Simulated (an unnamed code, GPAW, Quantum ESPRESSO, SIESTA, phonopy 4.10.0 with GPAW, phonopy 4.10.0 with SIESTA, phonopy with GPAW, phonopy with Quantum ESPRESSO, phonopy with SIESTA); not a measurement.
# SbW (Pm-3m): frozen phonons in the unit cell, part 2 of 2

Aim: the zone-centre modes of SbW (Pm-3m) from the forces on displaced atoms, in more than one program.

Quantum ESPRESSO 7.5; DFT PBEsol, scalar-relativistic, plane waves, PseudoDojo norm-conserving pseudopotentials (first level; the others are named where they enter).

So far, highest optical zone-centre mode (no LO-TO term) (cm⁻¹): step 5 (force constants by phonopy, Quantum ESPRESSO PBEsol (own …) 153.

The structure was built from a prototype and need not be the compound's stable phase.

## Step 8: From forces to phonons, GPAW LDA (own cell)

Level of this step: DFT LDA, scalar-relativistic, plane waves, GPAW PAW setups (phonopy 4.10.0 with GPAW).

phonons.py

```python
import numpy as np
import phonopy

ph = phonopy.load('phonopy_disp.yaml', produce_fc=False, is_nac=False)
f = np.load('forces.npy')
ph.forces = f - f.mean(axis=1, keepdims=True)
ph.produce_force_constants()
ph.symmetrize_force_constants()
ph.run_qpoints([[0, 0, 0]])
print('THz', np.round(ph.qpoints.frequencies[0], 3))
ph.set_irreps([0, 0, 0], degeneracy_tolerance=0.05)
ph.show_irreps()
```

Launch:

```sh
$ python phonons.py
```

The log of the run:

```text
THz [-0.    -0.     0.     4.619  4.619  4.619]

-------------------------------
  Irreducible representations
-------------------------------
q-point: [0. 0. 0.]
Point group: m-3m
Point group at q-point: m-3m

Original rotation matrices:

     1         2         3         4         5         6
 --------  --------  --------  --------  --------  --------
  1  0  0  -1  0  0   0 -1  0   0  1  0  -1  0  0   1  0  0
  0  1  0   0 -1  0   1  0  0  -1  0  0   0 -1  0   0  1  0
  0  0  1   0  0 -1   0  0  1   0  0 -1   0  0  1   0  0 -1

     7         8         9        10        11        12
 --------  --------  --------  --------  --------  --------
  0  1  0   0 -1  0   1  0  0  -1  0  0   0 -1  0   0  1  0
 -1  0  0   1  0  0   0 -1  0   0  1  0  -1  0  0   1  0  0
  0  0  1   0  0 -1   0  0 -1   0  0  1   0  0 -1   0  0  1

    13        14        15        16        17        18
 --------  --------  --------  --------  --------  --------
 -1  0  0   1  0  0   0  1  0   0 -1  0   0  0  1   0  0 -1
  0  1  0   0 -1  0   1  0  0  -1  0  0   1  0  0  -1  0  0
  0  0 -1   0  0  1   0  0 -1   0  0  1   0  1  0   0 -1  0

    19        20        21        22        23        24
 --------  --------  --------  --------  --------  --------
  0  0  1   0  0 -1   0  0  1   0  0 -1   0  0  1   0  0 -1
  0 -1  0   0  1  0  -1  0  0   1  0  0   0  1  0   0 -1  0
  1  0  0  -1  0  0   0 -1  0   0  1  0  -1  0  0   1  0  0

    25        26        27        28        29        30
 --------  --------  --------  --------  --------  --------
  0  0 -1   0  0  1   0  0 -1   0  0  1   0  0 -1   0  0  1
  1  0  0  -1  0  0   0 -1  0   0  1  0  -1  0  0   1  0  0
  0 -1  0   0  1  0  -1  0  0   1  0  0   0  1  0   0 -1  0

    31        32        33        34        35        36
 --------  --------  --------  --------  --------  --------
  0  0 -1   0  0  1   0  1  0   0 -1  0   1  0  0  -1  0  0
[...]
37        38        39        40        41        42
 --------  --------  --------  --------  --------  --------
[...]
43        44        45        46        47        48
 --------  --------  --------  --------  --------  --------
[...]
Transformation matrix:

 1.000  0.000  0.000
 0.000  1.000  0.000
 0.000  0.000  1.000

Rotation matrices after transformation matrix:

     E         i        C4        S4       C4^2       sgh
 --------  --------  --------  --------  --------  --------
[...]
C4        S4       C4^2       sgh       C2        sgd
 --------  --------  --------  --------  --------  --------
[...]
C4^2       sgh       C2        sgd       C3        S6
 --------  --------  --------  --------  --------  --------
[...]
C2        sgd       C3        S6        C4        S4
 --------  --------  --------  --------  --------  --------
[...]
C3        S6        C2        sgd       C3        S6
 --------  --------  --------  --------  --------  --------
[...]
C4        S4        C3        S6        C4        S4
 --------  --------  --------  --------  --------  --------
[...]
0  1  0   0 -1  0   0  0  1   0  0 -1   0  0  1   0  0 -1
  1  0  0  -1  0  0   1  0  0  -1  0  0   0 -1  0   0  1  0

    C3        S6        C2        sgd       C3        S6
 --------  --------  --------  --------  --------  --------
  0 -1  0   0  1  0  -1  0  0   1  0  0   0 -1  0   0  1  0
  0  0  1   0  0 -1   0  0  1   0  0 -1   0  0 -1   0  0  1
 -1  0  0   1  0  0   0  1  0   0 -1  0   1  0  0  -1  0  0

    C2        sgd       C3        S6        C4        S4
 --------  --------  --------  --------  --------  --------
 -1  0  0   1  0  0   0  1  0   0 -1  0   1  0  0  -1  0  0
  0  0 -1   0  0  1   0  0 -1   0  0  1   0  0 -1   0  0  1
  0 -1  0   0  1  0  -1  0  0   1  0  0   0  1  0   0 -1  0

Character table:

  1 (  -0.000): T1u
    ( 3,   0.0) ( 3, 180.0) ( 1,   0.0) ( 1, 180.0) ( 1, 180.0) ( 1,   0.0)
    ( 1,   0.0) ( 1, 180.0) ( 1, 180.0) ( 1,   0.0) ( 1, 180.0) ( 1,   0.0)
    ( 1, 180.0) ( 1,   0.0) ( 1, 180.0) ( 1,   0.0) ( 0,   0.0) ( 0,   0.0)
    ( 1, 180.0) ( 1,   0.0) ( 0,   0.0) ( 0,   0.0) ( 1,   0.0) ( 1, 180.0)
    ( 0,   0.0) ( 0,   0.0) ( 1, 180.0) ( 1,   0.0) ( 0,   0.0) ( 0,   0.0)
    ( 1,   0.0) ( 1, 180.0) ( 0,   0.0) ( 0,   0.0) ( 1,   0.0) ( 1, 180.0)
    ( 0,   0.0) ( 0,   0.0) ( 1, 180.0) ( 1,   0.0) ( 0,   0.0) ( 0,   0.0)
    ( 1, 180.0) ( 1,   0.0) ( 0,   0.0) ( 0,   0.0) ( 1,   0.0) ( 1, 180.0)

  4 (   4.619): T1u
    ( 3,   0.0) ( 3, 180.0) ( 1,   0.0) ( 1, 180.0) ( 1, 180.0) ( 1,   0.0)
    ( 1,   0.0) ( 1, 180.0) ( 1, 180.0) ( 1,   0.0) ( 1, 180.0) ( 1,   0.0)
    ( 1, 180.0) ( 1,   0.0) ( 1, 180.0) ( 1,   0.0) ( 0,   0.0) ( 0,   0.0)
    ( 1, 180.0) ( 1,   0.0) ( 0,   0.0) ( 0,   0.0) ( 1,   0.0) ( 1, 180.0)
    ( 0,   0.0) ( 0,   0.0) ( 1, 180.0) ( 1,   0.0) ( 0,   0.0) ( 0,   0.0)
    ( 1,   0.0) ( 1, 180.0) ( 0,   0.0) ( 0,   0.0) ( 1,   0.0) ( 1, 180.0)
    ( 0,   0.0) ( 0,   0.0) ( 1, 180.0) ( 1,   0.0) ( 0,   0.0) ( 0,   0.0)
    ( 1, 180.0) ( 1,   0.0) ( 0,   0.0) ( 0,   0.0) ( 1,   0.0) ( 1, 180.0)
```

Numbers from this step:

```
highest optical zone-centre mode (no LO-TO term) : 154.1 cm⁻¹
lowest optical zone-centre mode                  : 154.1 cm⁻¹
```

No LO-TO term; unit eigenvectors of the mass-weighted matrix. Modes at Γ, with each element's share of the kinetic energy:

```
mode  frequency (cm⁻¹)  symmetry  Sb %  W %
   1               0.0       T1u    40   60
   2               0.0       T1u    40   60
   3               0.0       T1u    40   60
   4             154.1       T1u    60   40
   5             154.1       T1u    60   40
   6             154.1       T1u    60   40
```

The highest optical mode goes from 152.7 cm⁻¹ in the first level to 154.1 cm⁻¹, in a cell 2.7 % smaller.

## Step 9: Side by side: Quantum ESPRESSO PBEsol PseudoDojo 72 (own cell) and GPAW LDA 500 (own cell)

Modes are matched by rank at each shared wavevector, so modes of unlike symmetry can be paired where their order differs.

Numbers from this step:

```yaml
root_mean_square_difference: 1.41 cm⁻¹
largest_difference: 1.41 cm⁻¹
```

Mode numbers are those of the first run; the acoustic modes at Γ are left out. Frequencies side by side, by row:

```
q (reciprocal lattice)  mode  Quantum ESPRESSO PBEsol PseudoDojo 72 (own cell) (cm⁻¹)  GPAW LDA 500 (own cell) (cm⁻¹)
                 0 0 0     4                                                    152.7                           154.1
                 0 0 0     5                                                    152.7                           154.1
                 0 0 0     6                                                    152.7                           154.1
```

The largest difference on the solved modes is 1.41 cm⁻¹, 0.92 % of the first level's highest frequency.

## Step 10: The level's own cell, SIESTA PBEsol DZP

A level has its own equilibrium cell, which is sought here; levels that aren't relaxed below take the first one's cell. Strictly confined atomic orbitals (DZP) keep the basis small; forces then carry an error of the basis and a ripple from the real-space grid.

This step: DFT PBEsol, numerical atomic orbitals (DZP), PseudoDojo norm-conserving pseudopotentials converted to PSML (SIESTA 5.4.2).

relax.py

```python
import os
import numpy as np
from ase.io import read, write
from ase.units import Rydberg
from ase.calculators.siesta import Siesta
from ase.calculators.siesta.parameters import Species
from ase.constraints import FixSymmetry
from ase.optimize import BFGS
from ase.filters import FrechetCellFilter

def calculator(label):
    return Siesta(label='siesta', directory=label, command='mpirun -n 4 siesta < PREFIX.fdf > PREFIX.out', xc='PBEsol', basis_set='DZP',
                  energy_shift=0.01 * Rydberg, mesh_cutoff=800 * Rydberg, spin='non-polarized', pseudo_path=os.path.abspath('pseudo'), symlink_pseudos=True,
                  species=[Species(symbol=e, basis_set='DZP', pseudopotential=e + '.psml') for e in ['Sb', 'W']],
                  fdf_arguments={'kgrid.MonkhorstPack': ['12 0 0 0.0', '0 12 0 0.0', '0 0 12 0.0'], 'SCF.DM.Tolerance': 1e-6, 'MaxSCFIterations': 200, 'SCF.MustConverge': True,
                                 'ElectronicTemperature': '0.1 eV', 'SCF.Mixer.Weight': 0.2, 'SCF.Mixer.History': 8, 'Diag.ParallelOverK': True,
                                 'Grid.CellSampling': ['0.5 0.5 0.0', '0.5 0.0 0.5', '0.0 0.5 0.5']})

atoms = read('POSCAR')
atoms.set_constraint(FixSymmetry(atoms, symprec=1e-3))
atoms.calc = calculator('relax')
opt = BFGS(FrechetCellFilter(atoms), trajectory='relax.traj')
if not opt.run(fmax=0.002, steps=80):
    raise RuntimeError('relaxation not converged')
print('cell', atoms.cell.cellpar().round(4), 'volume per atom', round(atoms.get_volume() / len(atoms), 4))
```

POSCAR

```
Sb W 
 1.0000000000000000
     3.2956454000000002    0.0000000000000000    0.0000000000000000
     0.0000000000000000    3.2956454000000002    0.0000000000000000
     0.0000000000000000    0.0000000000000000    3.2956454000000002
 Sb  W  
   1   1
Direct
  0.0000000000000000  0.0000000000000000  0.0000000000000000
  0.4999999999999999  0.4999999999999999  0.4999999999999999
```

Launch:

```sh
$ python relax.py
```

The log of the run:

```text
[clock times left out]
Step          Energy          fmax
BFGS:    0    -4530.848466        0.247859
BFGS:    1    -4530.850434        0.123976
BFGS:    2    -4530.851084        0.000424
cell [ 3.3073  3.3073  3.3073 90.     90.     90.    ] volume per atom 18.0887
```

The steps of the relaxation:

```
step  energy less that of the first step (eV)  volume (Å³)
   1                                   0.0000        35.79
   2                                  -0.0020        35.99
   3                                  -0.0026        36.18
```

```
conventional cell, symmetrised  before  after  change
                         a (Å)   3.296  3.307  +0.4 %
                         b (Å)   3.296  3.307  +0.4 %
                         c (Å)   3.296  3.307  +0.4 %
              volume (Å³/atom)   17.90  18.09  +1.1 %
```

The relaxed structure:

```cif
data_structure
_symmetry_space_group_name_H-M 'P 1'
_symmetry_Int_Tables_number 1
_cell_length_a 3.3073
_cell_length_b 3.3073
_cell_length_c 3.3073
_cell_angle_alpha 90.000
_cell_angle_beta 90.000
_cell_angle_gamma 90.000
_cell_volume 36.18
loop_
_atom_site_label
_atom_site_type_symbol
_atom_site_fract_x
_atom_site_fract_y
_atom_site_fract_z
_atom_site_occupancy
Sb1 Sb 0.00000 0.00000 0.00000 1
W2 W 0.50000 0.50000 0.50000 1
```

Worked out from the results:

| Quantity | Value |
| --- | --- |
| volume per atom | 18.09 Å³ |

Its volume is 1.1 % above that of the first level.

## Step 11: Forces on displaced atoms, SIESTA PBEsol DZP (own cell)

forces.py

```python
import os
import numpy as np
from ase.io import read, write
from ase.units import Rydberg
from ase.calculators.siesta import Siesta
from ase.calculators.siesta.parameters import Species
from glob import glob

def calculator(label):
    return Siesta(label='siesta', directory=label, command='mpirun -n 4 siesta < PREFIX.fdf > PREFIX.out', xc='PBEsol', basis_set='DZP',
                  energy_shift=0.01 * Rydberg, mesh_cutoff=800 * Rydberg, spin='non-polarized', pseudo_path=os.path.abspath('pseudo'), symlink_pseudos=True,
                  species=[Species(symbol=e, basis_set='DZP', pseudopotential=e + '.psml') for e in ['Sb', 'W']],
                  fdf_arguments={'kgrid.MonkhorstPack': ['12 0 0 0.0', '0 12 0 0.0', '0 0 12 0.0'], 'SCF.DM.Tolerance': 1e-6, 'MaxSCFIterations': 200, 'SCF.MustConverge': True,
                                 'ElectronicTemperature': '0.1 eV', 'SCF.Mixer.Weight': 0.2, 'SCF.Mixer.History': 8, 'Diag.ParallelOverK': True,
                                 'Grid.CellSampling': ['0.5 0.5 0.0', '0.5 0.0 0.5', '0.0 0.5 0.5']})

forces = []
for name in sorted(glob('POSCAR-*')):
    atoms = read(name, format='vasp')
    atoms.calc = calculator(name.replace('POSCAR', 'disp'))
    forces.append(atoms.get_forces())
    print(name, 'energy', round(atoms.get_potential_energy(), 6), 'eV  largest force', round(float(abs(forces[-1]).max()), 5), 'eV/A', flush=True)
np.save('forces.npy', np.array(forces))
```

POSCAR

```
Sb W 
 1.0000000000000000
     3.3073398000000007    0.0000000000000000    0.0000000000000000
     0.0000000000000000    3.3073398000000007    0.0000000000000000
     0.0000000000000000    0.0000000000000000    3.3073398000000007
 Sb  W  
   1   1
Direct
  0.0000000000000000  0.0000000000000000  0.0000000000000000
  0.4999999999999999  0.4999999999999999  0.4999999999999999
```

displace.py

```python
import phonopy
from phonopy.interface.calculator import read_crystal_structure, write_supercells_with_displacements

cell, info = read_crystal_structure('POSCAR', interface_mode='vasp')
ph = phonopy.Phonopy(cell, supercell_matrix=[1, 1, 1], primitive_matrix='P')
ph.generate_displacements(distance=0.02)
write_supercells_with_displacements('vasp', ph.supercell, ph.supercells_with_displacements)
ph.save('phonopy_disp.yaml')
print(len(ph.supercells_with_displacements), 'displaced supercells of', len(ph.supercell), 'atoms')
```

Launch:

```sh
$ python displace.py
$ python forces.py
```

The log of the run:

```text
POSCAR-001 energy -4530.795015 eV  largest force 0.14865 eV/A
POSCAR-002 energy -4530.795039 eV  largest force 0.14685 eV/A
```

Numbers from this step:

- net force left over, by displaced cell: 0.00178, 2.10e-4 eV/Å

The largest force component is 0.15 eV/Å.

## Step 12: From forces to phonons, SIESTA PBEsol DZP (own cell)

phonons.py is that of step 8.

Launch:

```sh
$ python phonons.py
```

The log of the run:

```text
THz [-0.    -0.    -0.     4.956  4.956  4.956]

-------------------------------
  Irreducible representations
-------------------------------
q-point: [0. 0. 0.]
Point group: m-3m
Point group at q-point: m-3m

Original rotation matrices:

     1         2         3         4         5         6
 --------  --------  --------  --------  --------  --------
  1  0  0  -1  0  0   0 -1  0   0  1  0  -1  0  0   1  0  0
  0  1  0   0 -1  0   1  0  0  -1  0  0   0 -1  0   0  1  0
  0  0  1   0  0 -1   0  0  1   0  0 -1   0  0  1   0  0 -1

     7         8         9        10        11        12
 --------  --------  --------  --------  --------  --------
[...]
13        14        15        16        17        18
 --------  --------  --------  --------  --------  --------
[...]
37        38        39        40        41        42
[...]
43        44        45        46        47        48
[...]
Transformation matrix:

 1.000  0.000  0.000
 0.000  1.000  0.000
 0.000  0.000  1.000

[...]
C4        S4       C4^2       sgh       C2        sgd
[...]
C4^2       sgh       C2        sgd       C3        S6
[...]
C2        sgd       C3        S6        C4        S4
[...]
C3        S6        C2        sgd       C3        S6
[...]
C4        S4        C3        S6        C4        S4
[...]
C3        S6        C2        sgd       C3        S6
 --------  --------  --------  --------  --------  --------
[...]
C2        sgd       C3        S6        C4        S4
 --------  --------  --------  --------  --------  --------
[...]
0  0 -1   0  0  1   0  0 -1   0  0  1   0  0 -1   0  0  1
  0 -1  0   0  1  0  -1  0  0   1  0  0   0  1  0   0 -1  0

Character table:

  1 (  -0.000): T1u
    ( 3,   0.0) ( 3, 180.0) ( 1,   0.0) ( 1, 180.0) ( 1, 180.0) ( 1,   0.0)
    ( 1,   0.0) ( 1, 180.0) ( 1, 180.0) ( 1,   0.0) ( 1, 180.0) ( 1,   0.0)
    ( 1, 180.0) ( 1,   0.0) ( 1, 180.0) ( 1,   0.0) ( 0,   0.0) ( 0,   0.0)
[...]
4 (   4.956): T1u
[...]
( 0,   0.0) ( 0,   0.0) ( 1, 180.0) ( 1,   0.0) ( 0,   0.0) ( 0,   0.0)
    ( 1, 180.0) ( 1,   0.0) ( 0,   0.0) ( 0,   0.0) ( 1,   0.0) ( 1, 180.0)
```

Worked out from the results:

| Property | Result |
| --- | --- |
| highest optical zone-centre mode (no LO-TO term) | 165.3 cm⁻¹ |
| lowest optical zone-centre mode | 165.3 cm⁻¹ |

No LO-TO term; unit eigenvectors of the mass-weighted matrix. The modes at Γ (shares of kinetic energy by element, %):

```
mode  frequency (cm⁻¹)  symmetry  Sb %  W %
   1               0.0       T1u    40   60
   2               0.0       T1u    40   60
   3               0.0       T1u    40   60
   4             165.3       T1u    60   40
   5             165.3       T1u    60   40
   6             165.3       T1u    60   40
```

The highest optical mode goes from 153 cm⁻¹ in the first level to 165 cm⁻¹, in a cell 1.1 % larger.

## Step 13: Side by side: Quantum ESPRESSO PBEsol PseudoDojo 72 (own cell) and SIESTA PBEsol DZP (own cell)

Worked out from the results:

| Quantity | Value |
| --- | --- |
| root-mean-square difference | 12.66 cm⁻¹ |
| largest difference | 12.66 cm⁻¹ |

Optical modes, paired by symmetry label. Frequencies side by side, by row:

```
q (reciprocal lattice)  mode  Quantum ESPRESSO PBEsol PseudoDojo 72 (own cell) (cm⁻¹)  SIESTA PBEsol DZP (own cell) (cm⁻¹)
                 0 0 0     4                                                    152.7                                165.3
                 0 0 0     5                                                    152.7                                165.3
                 0 0 0     6                                                    152.7                                165.3
```

The largest difference on the solved modes is 12.7 cm⁻¹, 8.3 % of the first level's highest frequency, on a mode that goes from 153 to 165 cm⁻¹. With one functional a miss of this size is no scatter between programs: it points to the atomic-orbital basis or the pseudopotentials of the second run.

## Step 14: All levels side by side

Results are set side by side.

Optical modes at the zone centre, no LO-TO term. Levels:

```
                                           level  volume (Å³/atom)  highest (cm⁻¹)  median (cm⁻¹)  lowest optical (cm⁻¹)  imaginary modes
Quantum ESPRESSO PBEsol PseudoDojo 72 (own cell)              17.9           152.7          152.7                  152.7                0
                         GPAW LDA 500 (own cell)             17.42           154.1          154.1                  154.1                0
                    SIESTA PBEsol DZP (own cell)             18.09           165.3          165.3                  165.3                0
```

The highest mode spans 152.7 to 165.3 cm⁻¹ over the rows.

## Step 15: Summary of results

```yaml
space_group_after_relaxation: Pm-3m
highest_and_lowest_optical_mode_quantum_espresso_pbesol_pseudodojo_72_own_cell: 153 and 153 cm⁻¹
highest_and_lowest_optical_mode_gpaw_lda_500_own_cell: 154 and 154 cm⁻¹
highest_and_lowest_optical_mode_siesta_pbesol_dzp_own_cell: 165 and 165 cm⁻¹
highest_optical_zone_centre_mode_no_lo_to_term_first_level: 152.7 cm⁻¹
```

In words: With Quantum ESPRESSO PBEsol the optical modes of SbW at the zone centre lie at 153 cm⁻¹, so it is stable at Γ. Each in its own relaxed cell, GPAW LDA 500 misses Quantum ESPRESSO PBEsol PseudoDojo 72 by 0.92 %, and SIESTA PBEsol DZP, the farthest, misses it by 8.3 % of its highest frequency (root mean square). GPAW LDA 500 (own cell) and SIESTA PBEsol DZP (own cell) stand 7.4 % apart by the same measure. Where modes are paired by rank, a crossing of modes can hide larger changes than these shares show. No row of the table has an imaginary mode at the zone centre; other wavevectors were not solved. These are harmonic frequencies at zero temperature: anharmonic shifts and linewidths and thermal expansion are left out. Spin-orbit coupling is left out, which can matter for the heavy elements here. In a metal the frequencies hang on the k mesh and the smearing, most of all near Kohn anomalies. The runs are without spin polarisation, although the cell has an odd electron count or an open d or f shell, so a magnetic state was not tested. The unnamed code's run uses PAW files made for PBE under another functional. The structure is a hypothetical one, built on a prototype. The electrons are smeared by 0.1 eV in the forces, which acts like an electron temperature; in a metal or semimetal, modes can move by several per cent with it and with the k mesh.

[Host names and launcher messages were left out of these logs when they were recorded.]

[Logs are printed without paths, hosts, clocks, repeated set-up lines and the standing remarks that a program may print on its own settings, such as how far it seeks lower states.]

[Hosts, paths, dates, database ids (printed as entryN), source tags and the programs' standing remarks are cut or masked in the printed files.]
